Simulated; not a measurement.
# The 2H-WS2 bilayer (2H stacking) under a gate

Aim: charge, voltage and capacitance of the 2H-WS2 bilayer (2H stacking) in a field-effect set-up.

Program: an electronic-structure code. Level of theory: plane-wave DFT, PBE-D3(BJ), built-in PAW. Results are calculated unless marked as measured.

Report form: the programs' logs are mostly left out.

## 1. Set-up

The cell holds 6 atoms: 4 S and 2 W. Its edges and angles: a = 3.180 Å, b = 3.180 Å, c = 50.951 Å, α = 90.0°, β = 90.0°, γ = 120.0°. Regions: layer 1: 2H-WS2, 3 atoms (2 S and 1 W); layer 2: 2H-WS2, 3 atoms (2 S and 1 W). Vacuum lies along c.

## 2. Relaxing the slab

The starting cell is a guess, so the in-plane lattice and the atoms are relaxed first, with the slab cut off from its images along the normal.

Input file input.yaml:

```yaml
crystal:
  lattice:
    - [3.18, 0.0, 0.0]
    - [-1.59, 2.753960784, 0.0]
    - [0.0, 0.0, 50.9512404664]
  atoms:
    - { symbol: S, position: [0.3333333333, 0.6666666667, 0.4023454544] }
    - { symbol: W, position: [0.0, 0.0, 0.4364527716] }
    - { symbol: S, position: [0.3333333333, 0.6666666667, 0.4705600887] }
    - { symbol: S, position: [0.0, 0.0, 0.5294399113] }
    - { symbol: W, position: [0.3333333333, 0.6666666667, 0.5635472284] }
    - { symbol: S, position: [0.0, 0.0, 0.5976545456] }
  periodic: [true, true, false]
kpoints:
  mp_grid: { grid: [12, 12, 1] }
hamiltonian:
  xc: pbe
  dispersion: d3bj
scf:
  occupations: { method: fermi_dirac, width: 0.05 }
  convergence: { dr2_threshold: 1.0e-09 }
relax:
  f_tol: 0.004
  max_steps: 90
  cell: {}
output:
  write_potential: true
  write_density: true
  volumetric_format: npy
```

Command:

```
$ dft run input.yaml --threads 4 --pin off --max-ram 16384MiB --backend cpu --events-out ev --progress --plain --runs-dir out
```

Wall time 44 s (4 threads of Arm Neoverse V1, shared host); peak memory 0.94 GiB; 2.8 min of CPU time.

Relaxation path:

| step | energy less that of the first step (eV) | largest force component (eV/Å) | volume (Å³) |
| --- | --- | --- | --- |
| 1 | 0.0000 | 2.6840 | 446.21 |
| 2 | -0.9411 | 0.6414 | 441.91 |
| 3 | -1.0019 | 0.1393 | 438.80 |
| 4 | -1.0000 | 0.0431 | 439.62 |
| 5 | -1.0053 | 0.0070 | 439.55 |
| 6 | -1.0054 | 0.0012 | 439.72 |
| 7* | -1.0052 | 0.0012 | 439.72 |

Relaxation steps marked * repeat the geometry before them on a plane-wave basis chosen anew for their cell, so energy and pressure can jump there. Relaxation step 4 was tried and not accepted.

Forces are held to the 12 operations that the run works with; a distortion that breaks them can't arise in this run.

| cell as run | before | after | change |
| --- | --- | --- | --- |
| a (Å) | 3.180 | 3.157 | -0.7 % |
| b (Å) | 3.180 | 3.157 | -0.7 % |

The atoms that moved most (Å, along periodic axes as changes of fractional coordinates times the final cell, across vacuum about the mean position):

| atom | dx | dy | dz | length |
| --- | --- | --- | --- | --- |
| S6 | 0.000 | 0.000 | -0.358 | 0.358 |
| S1 | 0.000 | 0.000 | 0.358 | 0.358 |
| W2 | 0.000 | 0.000 | 0.197 | 0.197 |
| W5 | 0.000 | 0.000 | -0.197 | 0.197 |
| S4 | 0.000 | 0.000 | -0.034 | 0.034 |
| S3 | 0.000 | 0.000 | 0.034 | 0.034 |

The relaxed structure:

```xyz
6
Lattice="3.1568 0.0000 0.0000 -1.5784 2.7339 0.0000 0.0000 0.0000 50.9512" Properties=species:S:1:pos:R:3
S     0.0000    1.8226   20.8584
W     0.0000    0.0000   22.4350
S     0.0000    1.8226   24.0096
S     0.0000    0.0000   26.9417
W     0.0000    1.8226   28.5163
S     0.0000    0.0000   30.0928
```

The lattice constant a goes from 3.180 to 3.157 Å.

## 3. Gated layer, added electrons 0, start network

The slab is cut off from its images along the normal. A charged sheet stands for each gate, the layer takes the opposite charge, and a barrier ahead of the sheet keeps electrons from leaking to it. The uncharged case sets the zero; a dense mesh is needed because few carriers fill a small part of the zone.

The cell differs from the one that the last finished run ended in (c 50.951 → 49.234 Å).

Input file input.yaml:

```yaml
crystal:
  lattice:
    - [3.1567942593, 0.0, 0.0]
    - [-1.5783971297, 2.7338640231, 0.0]
    - [0.0, 0.0, 49.2343597177]
  atoms:
    - { symbol: S, position: [0.3333333333, 0.6666666667, 0.4062203736] }
    - { symbol: W, position: [0.0, 0.0, 0.4382412592] }
    - { symbol: S, position: [0.3333333333, 0.6666666667, 0.4702231312] }
    - { symbol: S, position: [0.0, 0.0, 0.5297768688] }
    - { symbol: W, position: [0.3333333333, 0.6666666667, 0.5617587408] }
    - { symbol: S, position: [0.0, 0.0, 0.5937796264] }
  periodic: [true, true, false]
  symmetry: { detect: true }
kpoints:
  mp_grid: { grid: [54, 54, 1] }
  band_path:
    path: [[0, 0, 0], [0.5, 0, 0], [0.33333333, 0.33333333, 0], [0, 0, 0]]
    npoints: 16
hamiltonian:
  xc: pbe
  dispersion: d3bj
scf:
  occupations: { method: fermi_dirac, width: 0.02585 }
  convergence: { dr2_threshold: 1.0e-10 }
output:
  forces: true
  eigenvalues: true
  dos: { projected: true, e_range: [-3, 3], de: 0.01 }
  write_potential: true
  write_density: true
  volumetric_format: npy
  elf: true
external_charges:
  - { charge: 0, barrier: 10, axis: 3, height: 32.734, sigma: 0.25 }
```

Wall time 3.2 min (4 threads); peak memory 2.6 GiB; 13 min of CPU time.

Numbers from this step:

- gap on the k-mesh: 1.352 eV
- gap along the path: 1.352 eV
- smallest direct gap along the path: 1.880 eV
- gap, the smaller of path and mesh: 1.352 eV
- potential beyond the upper barrier and gate, less the barrier, from the Fermi level: 4.587 eV

Running mean over a fixed 2.6 Å (it still follows the layers) of the planar mean; beyond a gate it holds the 10 eV model barrier. The electron's electrostatic potential energy less the Fermi level by z:

z (Å), electron's electrostatic potential energy less the Fermi level (eV) and a bar from the least value:
```
        4        4.6 ###################
        5        4.6 ###################
        6        4.6 ###################
        7        4.6 ###################
        8        4.6 ###################
        9        4.6 ###################
       10        4.6 ###################
       11        4.6 ###################
       12        4.6 ###################
       13        4.6 ###################
       14        4.6 ###################
       15        4.6 ###################
       16        4.6 ###################
       17        4.6 ###################
       18        3.9 ##################
       19       -0.6 #############
       20       -6.3 #######
       21      -12.2 
       22      -12.2 
       23       -7.6 #####
       24       -2.0 ###########
       25       -1.3 ############
       26       -5.7 #######
       27      -12.1 
       28      -12.2 
       29       -8.3 ####
       30       -1.8 ############
       31        3.2 #################
       32        6.7 #####################
       33       10.6 ##########################
       34       14.1 #############################
       35       14.6 ##############################
       36       14.6 ##############################
       37       14.6 ##############################
       38       14.6 ##############################
       39       14.6 ##############################
       40       14.6 ##############################
       41       14.6 ##############################
       42       14.6 ##############################
       43       14.6 ##############################
       44       14.6 ##############################
       45       14.6 ##############################
```

The density of states has structure finer than the step of the table below, so its rows give means over 0.2 eV, whole bins alone (the curve runs from -3 to 1.63 eV). Peaks (eV: height): -2.91: 5.96, -2.59: 6.73, -2.23: 4.99, -1.96: 9.36, -1.41: 4.64, 1.42: 6.39, 1.53: 9.49.

Table of density of states by energy, zero at the Fermi level of the run, which the smearing sets inside the gap; means over each step:

| energy (eV) | density of states (states/eV a cell) |
| --- | --- |
| -2.8 | 4.83 |
| -2.6 | 4.81 |
| -2.4 | 2.52 |
| -2.2 | 3.60 |
| -2.0 | 5.85 |
| -1.8 | 4.53 |
| -1.6 | 3.30 |
| -1.4 | 2.42 |
| -1.2 | 1.01 |
| -1.0 | 0.393 |
| -0.8 | 0.295 |
| -0.6 | 0.0615 |
| -0.4 | 0 |
| -0.2 | 0 |
| 0.0 | 0 |
| 0.2 | 0 |
| 0.4 | 0 |
| 0.6 | 0.0550 |
| 0.8 | 1.54 |
| 1.0 | 2.70 |
| 1.2 | 3.91 |
| 1.4 | 5.29 |

Projected DOS per atom over height of the atomic layer and energy from the Fermi level. Layers: S W S S W S from below.

Values in states/eV, 22 rows by 6 columns, each cell a mean:
```
0.76 2.33 0.58 0.58 2.33 0.75
0.45 1.43 0.34 0.34 1.43 0.44
0.27 1.04 0.28 0.28 1.04 0.26
0.16 0.64 0.21 0.21 0.64 0.16
0.06 0.18 0.08 0.08 0.18 0.06
0.00 0.00 0.00 0.00 0.00 0.00
0.00 0.00 0.00 0.00 0.00 0.00
0.00 0.00 0.00 0.00 0.00 0.00
0.00 0.00 0.00 0.00 0.00 0.00
0.00 0.00 0.00 0.00 0.00 0.00
0.00 0.01 0.01 0.01 0.01 0.00
0.01 0.08 0.05 0.05 0.08 0.01
0.02 0.12 0.06 0.06 0.12 0.02
0.05 0.37 0.09 0.09 0.37 0.05
0.19 0.85 0.17 0.17 0.85 0.19
0.27 1.14 0.26 0.26 1.14 0.27
0.42 1.63 0.42 0.42 1.62 0.42
0.41 1.55 0.42 0.42 1.55 0.41
0.64 0.48 0.49 0.49 0.48 0.64
0.75 0.24 0.72 0.72 0.24 0.75
0.96 0.41 0.95 0.95 0.41 0.96
1.01 0.50 0.97 0.97 0.50 1.01
```
Columns: height of the atomic layer (Å) from 20 to 29.2 (not evenly spaced); rows upwards: energy from the Fermi level (eV) from -2.98 to 1.62.

The electronic bands at the labelled points (eV, zero at the Fermi level of the run, which the smearing sets inside the gap):

| point | band 23 | band 24 | band 25 | band 26 | band 27 | band 28 | band 29 | band 30 |
| --- | --- | --- | --- | --- | --- | --- | --- | --- |
| Γ | -2.63 | -2.63 | -1.41 | -0.66 | 1.84 | 1.84 | 1.86 | 1.86 |
| halfway | -2.96 | -2.57 | -2.03 | -1.95 | 1.05 | 1.43 | 1.49 | 1.56 |
| M | -2.36 | -2.24 | -2.10 | -2.00 | 1.87 | 1.89 | 2.22 | 2.38 |
| halfway | -3.41 | -3.17 | -1.60 | -1.45 | 1.52 | 1.58 | 2.34 | 2.55 |
| K | -3.48 | -3.48 | -1.15 | -1.03 | 0.85 | 0.85 | 1.84 | 2.52 |
| halfway | -2.52 | -2.41 | -1.97 | -1.95 | 0.70 | 1.15 | 1.68 | 1.85 |
| Γ | -2.63 | -2.63 | -1.41 | -0.66 | 1.84 | 1.84 | 1.86 | 1.86 |

Electrostatic potential energy in the ca plane at fractional y = 0.667, with atoms of S and W within 0.2 Å of it. With pseudopotentials it is smooth inside the atoms' cores, unlike the true potential.

Values in eV, 5 rows by 16 columns, each cell a mean:
```
  0   0   0   0   0   0  -1  -4 -18 -16  -4  -1  -3 -12  -7  -7
  0   0   0   0   0   0  -3 -10 -13 -12 -10  -3  -2  -8 -14 -15
  0   0   0   0   0   0 -15 -38 -11 -13 -38 -12  -1  -5 -37 -41
  0   0   0   0   0   0 -19 -40 -12 -15 -40 -15  -1  -5 -41 -44
  0   0   0   0   0   0  -6 -20 -11 -11 -20  -5  -2  -6 -22 -25
```
Columns run along c (16.0 Å, from fractional 0.26 to 0.58 of the cell; values clipped at the 3rd and 97th percentile), rows up along a (3.2 Å). Atoms in or near the plane, at fractional coordinates: S at (0.41, 0.33), S at (0.47, 0.33), W at (0.56, 0.33).

Valence density in the ca plane at fractional y = 0.667, with atoms of S and W within 0.2 Å of it. It is the smooth field of the valence electrons, not physical close to the nuclei.

Ten steps, logarithmic in the rise over the least value, from '0' (0.0 e/Å³) to '9' (4.9 e/Å³), each cell a mean:
```
00000000000000000123344565443321113455544444
00000000000000000122334565433321113455544444
00000000000000001234554455455442112344445554
00000000000000002456665444566654211234468986
00000000000000012566566444565665311123589997
00000000000000012566566434565565311123589998
00000000000000002456665444566664211234479986
00000000000000001245555455455543112344455655
```
Columns run along c (16.0 Å, from fractional 0.26 to 0.58 of the cell), rows up along a (3.2 Å). Atoms in or near the plane, at fractional coordinates: S at (0.41, 0.33), S at (0.47, 0.33), W at (0.56, 0.33).

ELF in the ca plane at fractional y = 0.667, with atoms of S and W within 0.2 Å of it. It is the smooth field of the valence electrons, not physical close to the nuclei.

Values, 5 rows by 16 columns, each cell a mean:
```
0.00 0.00 0.00 0.00 0.00 0.01 0.11 0.27 0.25 0.23 0.26 0.08 0.48 0.74 0.44 0.40
0.00 0.00 0.00 0.00 0.01 0.13 0.49 0.62 0.29 0.32 0.63 0.33 0.33 0.66 0.35 0.32
0.00 0.00 0.00 0.00 0.04 0.50 0.89 0.58 0.46 0.52 0.58 0.77 0.08 0.27 0.48 0.51
0.00 0.00 0.00 0.00 0.05 0.57 0.91 0.38 0.46 0.52 0.39 0.83 0.06 0.20 0.50 0.50
0.00 0.00 0.00 0.00 0.01 0.26 0.73 0.76 0.36 0.41 0.77 0.53 0.22 0.54 0.36 0.37
```
Columns run along c (16.0 Å, from fractional 0.26 to 0.58 of the cell), rows up along a (3.2 Å). Atoms in or near the plane, at fractional coordinates: S at (0.41, 0.33), S at (0.47, 0.33), W at (0.56, 0.33).

The gap, the smaller of path and mesh, is 1.352 eV.

## 4. Gated layer, added electrons 1×10¹³ per cm²

Changes to input.yaml since step 3:

```diff
@@ -14,2 +14,3 @@
   symmetry: { detect: true }
+total_charge: -0.00863
 kpoints:
@@ -28,3 +29,2 @@
   eigenvalues: true
-  dos: { projected: true, e_range: [-3, 3], de: 0.01 }
   write_potential: true
@@ -32,4 +32,4 @@
   volumetric_format: npy
-  elf: true
 external_charges:
   - { charge: 0, barrier: 10, axis: 3, height: 32.734, sigma: 0.25 }
+  - { charge: 0.00863, axis: 3, height: 34.234, sigma: 0.5 }
```

The job ended after 3.6 min (4 threads; peak memory 2.7 GiB; 14 min of CPU time).

Numbers from this step:

```
energy at zero smearing                                                             : -24385.0333 eV
potential beyond the upper barrier and gate, less the barrier, from the Fermi level : 3.170 eV
```

Electronic bands along the path, in eV, zero at the Fermi level:

| point | band 23 | band 24 | band 25 | band 26 | band 27 | band 28 | band 29 | band 30 |
| --- | --- | --- | --- | --- | --- | --- | --- | --- |
| Γ | -3.27 | -3.27 | -2.07 | -1.31 | 1.16 | 1.16 | 1.22 | 1.22 |
| halfway | -3.62 | -3.23 | -2.70 | -2.59 | 0.38 | 0.76 | 0.83 | 0.92 |
| M | -3.03 | -2.89 | -2.77 | -2.64 | 1.19 | 1.26 | 1.55 | 1.73 |
| halfway | -4.08 | -3.82 | -2.26 | -2.10 | 0.85 | 0.94 | 1.68 | 1.87 |
| K | -4.17 | -4.10 | -1.82 | -1.68 | 0.16 | 0.23 | 1.18 | 1.86 |
| halfway | -3.19 | -3.06 | -2.66 | -2.58 | 0.03 | 0.49 | 1.01 | 1.18 |
| Γ | -3.27 | -3.27 | -2.07 | -1.31 | 1.16 | 1.16 | 1.22 | 1.22 |

Against the uncharged case this takes +1.42 V.

## 5. Gated layer, added electrons 3×10¹³ per cm²

Changes to input.yaml since step 4:

```diff
@@ -14,3 +14,3 @@
   symmetry: { detect: true }
-total_charge: -0.00863
+total_charge: -0.025891
 kpoints:
@@ -34,2 +34,2 @@
   - { charge: 0, barrier: 10, axis: 3, height: 32.734, sigma: 0.25 }
-  - { charge: 0.00863, axis: 3, height: 34.234, sigma: 0.5 }
+  - { charge: 0.025891, axis: 3, height: 34.234, sigma: 0.5 }
```

Elapsed: 3.3 min, on 4 threads; peak memory 2.7 GiB.

Against the uncharged case this takes +2.92 V.

## 6. Gated layer, added electrons 6×10¹³ per cm²

Changes to input.yaml since step 5:

```diff
@@ -14,3 +14,3 @@
   symmetry: { detect: true }
-total_charge: -0.025891
+total_charge: -0.051781
 kpoints:
@@ -34,2 +34,2 @@
   - { charge: 0, barrier: 10, axis: 3, height: 32.734, sigma: 0.25 }
-  - { charge: 0.025891, axis: 3, height: 34.234, sigma: 0.5 }
+  - { charge: 0.051781, axis: 3, height: 34.234, sigma: 0.5 }
```

Wall time 3.2 min (4 threads); peak memory 2.7 GiB.

Against the uncharged case this takes +5.07 V.

## 7. Gated layer, added electrons 10×10¹³ per cm²

Changes to input.yaml since step 6:

```diff
@@ -14,3 +14,3 @@
   symmetry: { detect: true }
-total_charge: -0.051781
+total_charge: -0.086302
 kpoints:
@@ -34,2 +34,2 @@
   - { charge: 0, barrier: 10, axis: 3, height: 32.734, sigma: 0.25 }
-  - { charge: 0.051781, axis: 3, height: 34.234, sigma: 0.5 }
+  - { charge: 0.086302, axis: 3, height: 34.234, sigma: 0.5 }
```

Run time: 3.3 min. Hardware: 4 threads; peak memory 2.7 GiB; 13 min of CPU time.

Against the uncharged case this takes +7.82 V.

## 8. Gated layer, added electrons -1×10¹³ per cm²

Changes to input.yaml since step 7:

```diff
@@ -14,3 +14,3 @@
   symmetry: { detect: true }
-total_charge: -0.086302
+total_charge: 0.00863
 kpoints:
@@ -34,2 +34,2 @@
   - { charge: 0, barrier: 10, axis: 3, height: 32.734, sigma: 0.25 }
-  - { charge: 0.086302, axis: 3, height: 34.234, sigma: 0.5 }
+  - { charge: -0.00863, axis: 3, height: 34.234, sigma: 0.5 }
```

It took 3.5 min on 4 threads; peak memory 2.6 GiB.

Against the uncharged case this takes -1.44 V.

## 9. Gated layer, added electrons -3×10¹³ per cm²

Changes to input.yaml since step 8:

```diff
@@ -14,3 +14,3 @@
   symmetry: { detect: true }
-total_charge: 0.00863
+total_charge: 0.025891
 kpoints:
@@ -34,2 +34,2 @@
   - { charge: 0, barrier: 10, axis: 3, height: 32.734, sigma: 0.25 }
-  - { charge: -0.00863, axis: 3, height: 34.234, sigma: 0.5 }
+  - { charge: -0.025891, axis: 3, height: 34.234, sigma: 0.5 }
```

Elapsed: 3.6 min, on 4 threads; peak memory 2.6 GiB.

Against the uncharged case this takes -3.02 V.

## 10. Gated layer, added electrons -6×10¹³ per cm²

Changes to input.yaml since step 9:

```diff
@@ -14,3 +14,3 @@
   symmetry: { detect: true }
-total_charge: 0.025891
+total_charge: 0.051781
 kpoints:
@@ -29,2 +29,3 @@
   eigenvalues: true
+  dos: { projected: true, e_range: [-3, 3], de: 0.01 }
   write_potential: true
@@ -32,4 +33,5 @@
   volumetric_format: npy
+  elf: true
 external_charges:
   - { charge: 0, barrier: 10, axis: 3, height: 32.734, sigma: 0.25 }
-  - { charge: -0.025891, axis: 3, height: 34.234, sigma: 0.5 }
+  - { charge: -0.051781, axis: 3, height: 34.234, sigma: 0.5 }
```

Run time: 3.6 min. Hardware: 4 threads; peak memory 2.6 GiB.

Against the uncharged case this takes -5.36 V.

(Continued in part 2 of 2.)

[Logs are printed without paths, hosts, clocks, repeated set-up lines and the standing remarks that a program may print on its own settings, such as how far it seeks lower states.]

[Hosts, paths, dates, database ids (printed as entryN), source tags and the programs' standing remarks are cut or masked in the printed files.]

[Maps of the electrostatic potential energy from the program leave out the sawtooth potential of an applied field or a dipole correction, so their vacuum need not be flat; planar profiles and work functions include it.]

[The density of states shown here was stored with 400 of the rows of the run's finer table, so its peaks can read low, often by over a quarter, or be missed, and its means over a window can be off by a tenth or more.]
